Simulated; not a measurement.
# Gaps and decay in CdSe/CdS stacks, part 2 of 5

How do the layer thicknesses change the gap of CdSe/CdS? The crystals are CdSe zinc blende(111) and CdS zinc blende(111), on a common net of side 4.384 Å (+0.0 % and +4.4 % against typed lattice constants near PBE's). Layer spacings come from each crystal relaxed along the normal on that net, and the joins take bond lengths estimated from both crystals. The stacks are then relaxed. The first steps treat the bulk crystals alone. r2SCAN has lattice constants of its own, so the true strain differs.

r2SCAN DFT, plane waves, PAW files (the session's first sound run).

So far, gap on the k-mesh (eV): step 3 (the bulk crystal and its band edges, strain 0, crystal CdSe …) 0.955.

### Step 4. Relaxing along the normal, strain 0.0438, crystal CdS zinc blende(111)

System of this step: CdS. The structure is trigonal, space group R3m (No. 160). The conventional cell has a = 4.384 Å, b = 4.384 Å, c = 9.973 Å, α = 90.00°, β = 90.00°, γ = 120.00°. Nearest to Cd lie 4 S at 2.49 to 2.66 Å. Nearest to S lie 4 Cd at 2.49 to 2.66 Å. Farther neighbours and most contacts between anions are not listed.

The crystal is held to the common net and relaxed along the normal.

input.yaml reads:

```yaml
crystal:
  lattice:
    - [4.384, 0.0, 0.0]
    - [-2.192, 3.7966553702, 0.0]
    - [0.0, 0.0, 9.9732549322]
  atoms:
    - { symbol: Cd, position: [0.0, 0.0, 0.0] }
    - { symbol: S, position: [0.0, 0.0, 0.25] }
    - { symbol: Cd, position: [0.3333333333, 0.6666666667, 0.3333333333] }
    - { symbol: S, position: [0.3333333333, 0.6666666667, 0.5833333333] }
    - { symbol: Cd, position: [0.6666666667, 0.3333333333, 0.6666666667] }
    - { symbol: S, position: [0.6666666667, 0.3333333333, 0.9166666667] }
kpoints:
  mp_grid: { grid: [6, 6, 4] }
scf:
  occupations: { method: fixed }
  max_iter: 120
hamiltonian:
  xc: r2scan
output: {}
relax:
  f_tol: 0.01
  max_steps: 40
  cell: { fix: [a, b, angles] }
```

On the command line:

```sh
> dft run input.yaml --threads 4 --pin off --max-ram 10240MiB --backend cpu --events-out ev --progress --plain --runs-dir out
```

Numbers of over 12 decimals in the logs are rounded to 6 here.

The log of the run:

```text
[...]
Crystal: 6 atoms, lattice volume = 166.000 Å³
Basis set: ecut = 500 eV, 4123 PW (Γ), exchange–correlation on 128×128×300 points (64 copies of the dense FFT grid, shifted against one another)
Bands: 47, of which v1, the nominal top of the filled ones, is band 39 counted from 1 (38 counted from 0)
Symmetry: 18 space group operations
[...]
k-points: 24 of 144 (time reversal used)
[...]
SCF iter   1: F=—  HF=-27526.453811 eV  |F-HF|=—  |Δ(HF+E_count)|=         —  Δρ=5.74e-3  dr2=2.86e-2  dr2_τ=4.50e-2  ethr=1.77e-3  ⟨swp⟩=5.0  Hψ=3511  notcnv=0  defer=130
[...]
SCF iter   7: F=-27526.480925 eV  HF=-27526.480925 eV  |F-HF|=2.66e-9  |Δ(HF+E_count)|=   2.09e-7  Δρ=2.43e-6  dr2=1.10e-8  dr2_τ=1.26e-9  ethr=1.28e-10  ⟨swp⟩=4.1  Hψ=3674  notcnv=0
SCF 1 converged in 7 iterations: F = -27526.480925 eV  dr2 = 1.10e-8
[...]
relax step   1: F+E_penalty+E_count = -27526.48092540 eV  Δ(F+E_penalty+E_count) = +0.000e0 eV  max|allowed force component| = 4.228e-1 eV/Å  Δτ_max = 0.0000 Å  P = -3.840 GPa  Ω = 166.000 Å³  fix = [a, b, alpha, beta, gamma]  reactions: a -5.879, b -5.879 GPa  (7 SCF iters, dr2 threshold 1.00e-7 eV, accepted)
Crystal: 6 atoms, lattice volume = 161.077 Å³
Basis set: ecut = 500 eV, 4049 PW (Γ), exchange–correlation on 128×128×300 points (64 copies of the dense FFT grid, shifted against one another)
[...]
SCF iter   7: F=-27526.554099 eV  HF=-27526.554099 eV  |F-HF|=1.11e-8  |Δ(HF+E_count)|=   7.82e-8  Δρ=7.91e-6  dr2=1.06e-7  dr2_τ=5.56e-9  ethr=7.69e-10  ⟨swp⟩=4.0  Hψ=3611  notcnv=0
SCF 2 converged in 7 iterations: F = -27526.554099 eV  dr2 = 1.06e-7
relax step   2: F+E_penalty+E_count = -27526.55409925 eV  Δ(F+E_penalty+E_count) = -7.317e-2 eV  max|allowed force component| = 1.479e-1 eV/Å  Δτ_max = 0.0550 Å  P = -3.013 GPa  Ω = 161.077 Å³  energy of the carried Pulay correction = +1.403e-3 eV  fix = [a, b, alpha, beta, gamma]  reactions: a -5.027, b -5.027 GPa  (7 SCF iters, dr2 threshold 6.00e-7 eV, accepted)
Crystal: 6 atoms, lattice volume = 161.797 Å³
[...]
SCF iter   6: F=-27526.560989 eV  HF=-27526.560989 eV  |F-HF|=2.67e-9  |Δ(HF+E_count)|=   1.99e-7  Δρ=7.65e-6  dr2=7.71e-8  dr2_τ=3.17e-9  ethr=7.69e-10  ⟨swp⟩=4.0  Hψ=3578  notcnv=0
SCF 3 converged in 6 iterations: F = -27526.560989 eV  dr2 = 7.71e-8
relax step   3: F+E_penalty+E_count = -27526.56098942 eV  Δ(F+E_penalty+E_count) = -6.890e-3 eV  max|allowed force component| = 5.213e-3 eV/Å  Δτ_max = 0.0117 Å  P = -3.385 GPa  Ω = 161.797 Å³  energy of the carried Pulay correction = +1.195e-3 eV  fix = [a, b, alpha, beta, gamma]  reactions: a -5.028, b -5.028 GPa  (6 SCF iters, dr2 threshold 6.00e-7 eV, accepted)
[...]
relax step   4: F+E_penalty+E_count = -27526.56118926 eV  Δ(F+E_penalty+E_count) = -1.998e-4 eV  max|allowed force component| = 1.091e-3 eV/Å  Δτ_max = 0.0020 Å  P = -3.330 GPa  Ω = 161.545 Å³  energy of the carried Pulay correction = +1.268e-3 eV  fix = [a, b, alpha, beta, gamma]  reactions: a -4.987, b -4.987 GPa  (6 SCF iters, dr2 threshold 2.43e-8 eV, accepted)
Basis set: ecut = 500 eV, 4049 PW (Γ), exchange–correlation on 128×128×288 points (64 copies of the dense FFT grid, shifted against one another)
[...]
SCF iter   5: F=-27526.560075 eV  HF=-27526.560075 eV  |F-HF|=4.00e-11  |Δ(HF+E_count)|=  2.44e-10  Δρ=1.21e-7  dr2=1.17e-11  dr2_τ=9.25e-12  ethr=1.00e-12  ⟨swp⟩=5.0  Hψ=3877  notcnv=0
SCF 5 converged in 5 iterations: F = -27526.560075 eV  dr2 = 1.17e-11
relax step   5: F+E_penalty+E_count = -27526.56007485 eV  Δ(F+E_penalty+E_count) = +1.114e-3 eV  max|allowed force component| = 9.988e-4 eV/Å  Δτ_max = 0.0000 Å  P = -3.336 GPa  Ω = 161.545 Å³  fix = [a, b, alpha, beta, gamma]  reactions: a -4.990, b -4.990 GPa  stress off target by 2.75e-2 GPa on what of the cell is left free  SCF on the basis re-selected at this cell (its energy is not comparable with the rows above)  (5 SCF iters)
[...]
SCF converged after 5 iterations
Free energy (F): -27526.560075 eV
[...]
Internal energy: -27526.560075 eV  (E = F + TS)
E sigma→0 (E₀):  -27526.560075 eV
Fermi energy:    5.690746 eV
[...]
--- Forces (eV/Å), atoms counted from 1 ---
  atom   1  Cd     0.00000000     0.00000000    -0.00099975
  atom   2  S      0.00000000    -0.00000000     0.00099779
  atom   3  Cd     0.00000000     0.00000000    -0.00099975
  atom   4  S      0.00000000    -0.00000000     0.00099779
  atom   5  Cd     0.00000000     0.00000000    -0.00099975
  atom   6  S      0.00000000    -0.00000000     0.00099779
  max |Σ_I F_I| component: 5.90e-6 eV/Å
--- Stress (GPa, compression-positive) ---
       -4.989829       0.000000       0.000000
       -0.000000      -4.989829      -0.000000
        0.000000      -0.000000      -0.027456
  P = ⅓ Tr σ = -3.3357 GPa (-33.357 kbar)
--- Relaxed structure (4 steps of the walk, 4 accepted, 1 SCFs on fresh bases) ---
[...]
cell:  # Å, volume = 161.5448 Å³
    - [4.384000, 0, 0]
    - [-2.192000, 3.796655, 0]
    - [0, 0, 9.705576]
  atoms:
    - { symbol: Cd, position: [1.674258962341063e-18, -6.697035849364242e-19, -0.00688903] }
    - { symbol: S, position: [-1.674258962341063e-18, 6.697035849364243e-19, 0.256889] }
    - { symbol: Cd, position: [0.333333, 0.666667, 0.326444] }
    - { symbol: S, position: [0.333333, 0.666667, 0.590222] }
    - { symbol: Cd, position: [0.666667, 0.333333, 0.659778] }
    - { symbol: S, position: [0.666667, 0.333333, 0.923556] }
```

Run time: 33 s. Hardware: 4 threads of Arm Neoverse V1, shared host; peak memory 0.72 GiB.

The steps of the relaxation:

| step | energy less that of the first step (eV) | largest force component (eV/Å) | pressure (GPa) | volume (Å³) |
| --- | --- | --- | --- | --- |
| 1 | 0.0000 | 0.4228 | -3.84 | 166.00 |
| 2 | -0.0732 | 0.1479 | -3.01 | 161.08 |
| 3 | -0.0801 | 0.0052 | -3.38 | 161.80 |
| 4 | -0.0803 | 0.0011 | -3.33 | 161.54 |
| 5* | -0.0792 | 0.0010 | -3.34 | 161.54 |

Relaxation steps marked * repeat the geometry before them on a plane-wave basis chosen anew for their cell, so energy and pressure can jump there.

Forces are held to the 18 operations that the run works with; a distortion that breaks them can't arise in this run.

| conventional cell, symmetrised | before | after | change |
| --- | --- | --- | --- |
| a (Å) | 4.384 | 4.384 | +0.0 % |
| b (Å) | 4.384 | 4.384 | +0.0 % |
| c (Å) | 9.973 | 9.706 | -2.7 % |
| volume (Å³/atom) | 27.67 | 26.92 | -2.7 % |

The atoms that moved most (Å, as changes of fractional coordinates times the final cell):

| atom | dx | dy | dz | length |
| --- | --- | --- | --- | --- |
| Cd5 | 0.000 | 0.000 | -0.067 | 0.067 |
| S2 | 0.000 | 0.000 | 0.067 | 0.067 |
| S4 | 0.000 | 0.000 | 0.067 | 0.067 |
| Cd3 | 0.000 | 0.000 | -0.067 | 0.067 |
| Cd1 | 0.000 | 0.000 | -0.067 | 0.067 |
| S6 | 0.000 | 0.000 | 0.067 | 0.067 |

The relaxed structure:

```cif
data_structure
_symmetry_space_group_name_H-M 'P 1'
_symmetry_Int_Tables_number 1
_cell_length_a 4.3840
_cell_length_b 4.3840
_cell_length_c 9.7056
_cell_angle_alpha 90.000
_cell_angle_beta 90.000
_cell_angle_gamma 120.000
_cell_volume 161.54
loop_
_atom_site_label
_atom_site_type_symbol
_atom_site_fract_x
_atom_site_fract_y
_atom_site_fract_z
_atom_site_occupancy
Cd1 Cd 0.00000 0.00000 0.99311 1
S2 S 0.00000 0.00000 0.25689 1
Cd3 Cd 0.33333 0.66667 0.32644 1
S4 S 0.33333 0.66667 0.59022 1
Cd5 Cd 0.66667 0.33333 0.65978 1
S6 S 0.66667 0.33333 0.92356 1
```

Numbers from this step:

```
free energy  : -27526.5601 eV
Fermi energy : 5.691 eV
pressure     : -3.336 GPa
```

The relaxation ends with a largest force component of 1.0e-3 eV/Å.

### Step 5. The bulk crystal and its band edges, strain 0.0438, crystal CdS zinc blende(111)

The band edges of the next crystal.

input.yaml reads:

```yaml
crystal:
  lattice:
    - [4.384, 0.0, 0.0]
    - [-2.192, 3.7966553702, 0.0]
    - [0.0, 0.0, 9.7055756786]
  atoms:
    - { symbol: Cd, position: [0.0, 0.0, -0.0068890273] }
    - { symbol: S, position: [0.0, 0.0, 0.2568890273] }
    - { symbol: Cd, position: [0.3333333333, 0.6666666667, 0.326444306] }
    - { symbol: S, position: [0.3333333333, 0.6666666667, 0.5902223606] }
    - { symbol: Cd, position: [0.6666666667, 0.3333333333, 0.6597776394] }
    - { symbol: S, position: [0.6666666667, 0.3333333333, 0.923555694] }
kpoints:
  mp_grid: { grid: [6, 6, 4] }
  band_path: { path: [VBM, CBM], npoints: 24 }
scf:
  occupations: { method: fixed }
  max_iter: 120
hamiltonian:
  xc: r2scan
output:
  eigenvalues: true
checkpoint:
  write: CdS.run
  compress: false
  write_wavefunctions: false
```

The log of the run:

```text
[...]
Crystal: 6 atoms, lattice volume = 161.545 Å³
Basis set: ecut = 500 eV, 4049 PW (Γ), exchange–correlation on 128×128×288 points (64 copies of the dense FFT grid, shifted against one another)
Bands: 47, of which v1, the nominal top of the filled ones, is band 39 counted from 1 (38 counted from 0)
Symmetry: 18 space group operations
[...]
k-points: 24 of 144 (time reversal used)
[...]
SCF iter   1: F=—  HF=-27526.531163 eV  |F-HF|=—  |Δ(HF+E_count)|=         —  Δρ=5.77e-3  dr2=2.80e-2  dr2_τ=4.55e-2  ethr=1.77e-3  ⟨swp⟩=5.0  Hψ=3525  notcnv=0  defer=124
[...]
SCF iter   7: F=-27526.560075 eV  HF=-27526.560075 eV  |F-HF|=3.33e-9  |Δ(HF+E_count)|=   1.85e-7  Δρ=2.32e-6  dr2=9.65e-9  dr2_τ=1.17e-9  ethr=1.28e-10  ⟨swp⟩=10.0  Hψ=4488  notcnv=0
SCF 1 converged in 7 iterations: F = -27526.560075 eV  dr2 = 9.65e-9
[...]
SCF converged after 7 iterations
Free energy (F): -27526.560075 eV
[...]
Internal energy: -27526.560075 eV  (E = F + TS)
E sigma→0 (E₀):  -27526.560075 eV
Fermi energy:    5.690721 eV
[...]
--- Band table (eV; the first three rows and the last of 24) ---
  k-point 0: bands = [... 35 lower, 4.8596, 5.4413, 5.4413, 5.6907, 6.8627, 8.4292, 8.4292, 12.2736, ... 4 higher]
  k-point 1: bands = [... 35 lower, 5.0389, 5.2088, 5.3831, 5.3831, 7.3005, 8.3407, 8.3745, 12.3781, ... 4 higher]
  k-point 2: bands = [... 35 lower, 5.2315, 5.2315, 5.2315, 5.2315, 7.9367, 7.9367, 8.3397, 12.4502, ... 4 higher]
  k-point 23: bands = [... 35 lower, 3.5143, 4.3878, 4.3878, 4.3878, 10.7729, 10.7729, 10.7729, 11.5386, ... 4 higher]
```

The job ended after 32 s (4 threads; peak memory 0.77 GiB; 2.1 min of CPU time).

Numbers from this step:

* gap on the k-mesh: 1.172 eV
* gap on path: 1.170 eV, by band count; negative where bands overlap
* edge places on path: 0, 0.04561 1/A along the path

The electronic bands at the labelled points (eV, zero at the Fermi level (highest filled level under fixed occupations); v1 is the highest filled band, c1 the lowest empty one):

| point | v4 | v3 | v2 | v1 | c1 | c2 | c3 | c4 |
| --- | --- | --- | --- | --- | --- | --- | --- | --- |
| VBM | -0.80 | -0.31 | -0.26 | 0.00 | 1.23 | 2.77 | 2.77 | 6.57 |
| halfway | -0.81 | -0.27 | -0.25 | 0.00 | 1.19 | 2.75 | 2.75 | 6.58 |
| CBM | -0.83 | -0.25 | -0.25 | 0.00 | 1.17 | 2.74 | 2.74 | 6.58 |

The searched edges give 1.17 eV, against 1.17 eV on the mesh.

### Step 6. Relaxation, stack CdSe 2 / CdS 8, atomic layers of each crystal 2×8

System of this step: CdSe (2) / CdS (8). The cell holds 10 atoms: 1 Se, 5 Cd and 4 S. Cell: a = 4.384 Å, b = 4.384 Å, c = 16.642 Å, α = 82.4°, β = 97.6°, γ = 120.0°. Regions: 0: CdSe, 2 atoms (1 Se and 1 Cd); 1: CdS, 8 atoms (4 S and 4 Cd). The structure's axis is c.

The stack is relaxed at a fixed cell, since the spacings at the joins were only estimated. The total length stays as laid.

input.yaml reads:

```yaml
crystal:
  lattice:
    - [4.384, 0.0, 0.0]
    - [-2.192, 3.7966553702, 0.0]
    - [-2.192, 1.2655517901, 16.4486197714]
  atoms:
    - { symbol: Se, position: [0.0, 0.0, 0.0] }
    - { symbol: Cd, position: [0.3505162813, 0.6494837187, 0.051548844] }
    - { symbol: S, position: [0.4018890085, 0.5981109915, 0.2056670255] }
    - { symbol: Cd, position: [0.7489028012, 0.2510971988, 0.2467084035] }
    - { symbol: S, position: [0.8007839095, 0.1992160905, 0.4023517284] }
    - { symbol: Cd, position: [0.1477977021, -0.1477977021, 0.4433931064] }
    - { symbol: S, position: [0.1996788104, -0.1996788104, 0.5990364313] }
    - { symbol: Cd, position: [0.5466926031, 0.4533073969, 0.6400778093] }
    - { symbol: S, position: [0.5985737114, 0.4014262886, 0.7957211342] }
    - { symbol: Cd, position: [0.9455875041, 0.0544124959, 0.8367625122] }
kpoints:
  mp_grid: { grid: [6, 6, 2] }
scf:
  occupations: { method: fixed }
  max_iter: 120
hamiltonian:
  xc: r2scan
output:
  eigenvalues: false
  forces: true
relax:
  f_tol: 0.02
  max_steps: 40
```

The log of the run:

```text
Warning: crystal.symmetry: narrowed to the stabiliser of the k-point mesh — unitary ops 6 → 2; excluded 4 operations that carry a point of the 6×6×2 mesh (shift [0, 0, 0]) off the mesh (the run samples exactly the mesh kpoints.mp_grid names, as under crystal.symmetry.detect: false, and its converged state has the mesh's symmetry, not the crystal's; ε∞, the Born charges and the force constants of a linear response (`dielectric:` by the response, `phonons.method: dfpt`) are averaged over those of the crystal's operations that the state keeps within a tolerance, where `mesh_tensors`, `unaveraged_element` or `gamma_mean_max_change_ev_ang2` stands beside them; [rest of the remark cut]
settings of this run that can trade accuracy for cost: output.eigenvalues: false. Do not mix this run's numbers with those of runs without the same settings; the input reference describes each key
[...]
Crystal: 10 atoms, lattice volume = 273.780 Å³
Basis set: ecut = 500 eV, 6851 PW (Γ), exchange–correlation on 128×128×500 points (64 copies of the dense FFT grid, shifted against one another)
Bands: 84, of which v1, the nominal top of the filled ones, is band 70 counted from 1 (69 counted from 0)
Symmetry: 2 space group operations
k-points: 26 of 72 (time reversal used)
[...]
SCF iter   1: F=—  HF=-50449.859926 eV  |F-HF|=—  |Δ(HF+E_count)|=         —  Δρ=5.66e-3  dr2=4.88e-2  dr2_τ=7.55e-2  ethr=1.77e-3  ⟨swp⟩=5.0  Hψ=6374  notcnv=0  defer=285
[...]
SCF iter   6: F=-50449.905957 eV  HF=-50449.905957 eV  |F-HF|=5.50e-8  |Δ(HF+E_count)|=   1.13e-5  Δρ=2.80e-5  dr2=2.13e-6  dr2_τ=8.68e-8  ethr=7.14e-9  ⟨swp⟩=4.0  Hψ=6765  notcnv=0
SCF 1 converged in 6 iterations: F = -50449.905957 eV  dr2 = 2.13e-6
[...]
relax step   1: F+E_penalty+E_count = -50449.90595705 eV  Δ(F+E_penalty+E_count) = +0.000e0 eV  max|allowed force component| = 1.378e-1 eV/Å  Δτ_max = 0.0000 Å  (6 SCF iters, dr2 threshold 1.00e-5 eV, accepted)
[...]
SCF iter   6: F=-50449.907385 eV  HF=-50449.907385 eV  |F-HF|=1.37e-7  |Δ(HF+E_count)|=   1.21e-6  Δρ=1.56e-5  dr2=8.44e-7  dr2_τ=1.36e-8  ethr=8.48e-10  ⟨swp⟩=4.1  Hψ=7189  notcnv=0
SCF 2 converged in 6 iterations: F = -50449.907385 eV  dr2 = 8.44e-7
relax step   2: F+E_penalty+E_count = -50449.90738495 eV  Δ(F+E_penalty+E_count) = -1.428e-3 eV  max|allowed force component| = 8.753e-2 eV/Å  Δτ_max = 0.0287 Å  (6 SCF iters, dr2 threshold 1.19e-6 eV, accepted)
SCF iter   1: F=—  HF=-50449.897852 eV  |F-HF|=—  |Δ(HF+E_count)|=         —  Δρ=7.06e-4  dr2=9.65e-4  dr2_τ=2.01e-2  ethr=9.51e-6  ⟨swp⟩=4.2  Hψ=4643  notcnv=0  defer=312
[...]
SCF iter   5: F=-50449.908142 eV  HF=-50449.908142 eV  |F-HF|=4.00e-7  |Δ(HF+E_count)|=   1.31e-6  Δρ=1.14e-5  dr2=4.78e-7  dr2_τ=1.16e-8  ethr=3.42e-10  ⟨swp⟩=3.0  Hψ=7484  notcnv=0
SCF 3 converged in 5 iterations: F = -50449.908142 eV  dr2 = 4.78e-7
relax step   3: F+E_penalty+E_count = -50449.90814165 eV  Δ(F+E_penalty+E_count) = -7.567e-4 eV  max|allowed force component| = 1.049e-2 eV/Å  Δτ_max = 0.0107 Å  (5 SCF iters, dr2 threshold 4.79e-7 eV, accepted)
[...]
SCF iter   3: F=-50449.908142 eV  HF=-50449.908142 eV  |F-HF|=4.88e-9  |Δ(HF+E_count)|=   2.04e-8  Δρ=3.16e-6  dr2=4.71e-8  dr2_τ=1.53e-9  ethr=7.14e-11  ⟨swp⟩=4.0  Hψ=6118  notcnv=0
SCF 4 converged in 3 iterations: F = -50449.908142 eV  dr2 = 4.71e-8
relax step   4: F+E_penalty+E_count = -50449.90814190 eV  Δ(F+E_penalty+E_count) = -2.576e-7 eV  max|allowed force component| = 1.039e-2 eV/Å  Δτ_max = 0.0000 Å  (3 SCF iters, accepted)
[...]
SCF iter   2: F=-50449.908142 eV  HF=-50449.908142 eV  |F-HF|=3.13e-9  |Δ(HF+E_count)|=   6.87e-9  Δρ=2.15e-6  dr2=2.27e-8  dr2_τ=4.73e-10  ethr=3.36e-11  ⟨swp⟩=3.0  Hψ=5704  notcnv=0
SCF 5 converged in 2 iterations: F = -50449.908142 eV  dr2 = 2.27e-8
SCF converged after 2 iterations
Free energy (F): -50449.908142 eV
[...]
Internal energy: -50449.908142 eV  (E = F + TS)
E sigma→0 (E₀):  -50449.908142 eV
Fermi energy:    5.904140 eV
[...]
--- Forces (eV/Å), atoms counted from 1 ---
  atom   1  Se    -0.00000211     0.00000122     0.00655333
  atom   2  Cd    -0.00000075     0.00000043    -0.00407263
  atom   3  S     -0.00000254     0.00000147     0.00281370
  atom   4  Cd    -0.00000148     0.00000086    -0.00088355
  atom   5  S     -0.00000154     0.00000089     0.00116598
  atom   6  Cd    -0.00000187     0.00000108    -0.00067065
  atom   7  S     -0.00000133     0.00000077     0.00032211
  atom   8  Cd    -0.00000243     0.00000140    -0.00027026
  atom   9  S     -0.00000149     0.00000086     0.00546002
  atom  10  Cd    -0.00000187     0.00000108    -0.01037382
  max |Σ_I F_I| component: 4.42e-5 eV/Å
--- Relaxed structure (4 steps of the walk, 4 accepted, 0 SCFs on fresh bases) ---
  F+E_penalty+E_count = -50449.90814190 eV   max|allowed force component| = 1.039e-2 eV/Å
  atoms:
    - { symbol: Se, position: [-0.000242996, 0.000242996, -0.000730935] }
    - { symbol: Cd, position: [0.350115, 0.649885, 0.050342] }
    - { symbol: S, position: [0.401916, 0.598084, 0.205747] }
    - { symbol: Cd, position: [0.748999, 0.251001, 0.246996] }
    - { symbol: S, position: [0.800839, 0.199161, 0.402517] }
    - { symbol: Cd, position: [0.147897, -0.147897, 0.443692] }
    - { symbol: S, position: [0.199739, -0.199739, 0.599217] }
    - { symbol: Cd, position: [0.546793, 0.453207, 0.640381] }
    - { symbol: S, position: [0.598641, 0.401359, 0.795922] }
    - { symbol: Cd, position: [0.945728, 0.054272, 0.837183] }
[...]
```

Wall time 75 s (4 threads); peak memory 1.4 GiB.

The steps of the relaxation:

| step | energy less that of the first step (eV) | largest force component (eV/Å) |
| --- | --- | --- |
| 1 | 0.0000 | 0.1378 |
| 2 | -0.0014 | 0.0875 |
| 3 | -0.0022 | 0.0105 |
| 4 | -0.0022 | 0.0104 |

The atoms that moved most (Å):

| atom | dx | dy | dz | length |
| --- | --- | --- | --- | --- |
| Cd2 | 0.000 | 0.000 | -0.020 | 0.020 |
| Se1 | 0.000 | 0.000 | -0.012 | 0.012 |
| Cd10 | 0.000 | 0.000 | 0.007 | 0.007 |

Final coordinates:

```cif
data_structure
_symmetry_space_group_name_H-M 'P 1'
_symmetry_Int_Tables_number 1
_cell_length_a 4.3840
_cell_length_b 4.3840
_cell_length_c 16.6422
_cell_angle_alpha 82.431
_cell_angle_beta 97.569
_cell_angle_gamma 120.000
_cell_volume 273.78
loop_
_atom_site_label
_atom_site_type_symbol
_atom_site_fract_x
_atom_site_fract_y
_atom_site_fract_z
_atom_site_occupancy
Se1 Se 0.99976 0.00024 0.99927 1
Cd2 Cd 0.35011 0.64989 0.05034 1
S3 S 0.40192 0.59808 0.20575 1
Cd4 Cd 0.74900 0.25100 0.24700 1
S5 S 0.80084 0.19916 0.40252 1
Cd6 Cd 0.14790 0.85210 0.44369 1
S7 S 0.19974 0.80026 0.59922 1
Cd8 Cd 0.54679 0.45321 0.64038 1
S9 S 0.59864 0.40136 0.79592 1
Cd10 Cd 0.94573 0.05427 0.83718 1
```

This step gave:

```
free energy  : -50449.9081 eV
Fermi energy : 5.904 eV
```

The largest force component on a free atom ends at 0.010 eV/Å.

(Part 2 of 5 ends here.)

[Logs are printed without paths, hosts, clocks, repeated set-up lines and the standing remarks that a program may print on its own settings, such as how far it seeks lower states.]

[Hosts, paths, dates, database ids (printed as entryN), source tags and the programs' standing remarks are cut or masked in the printed files.]
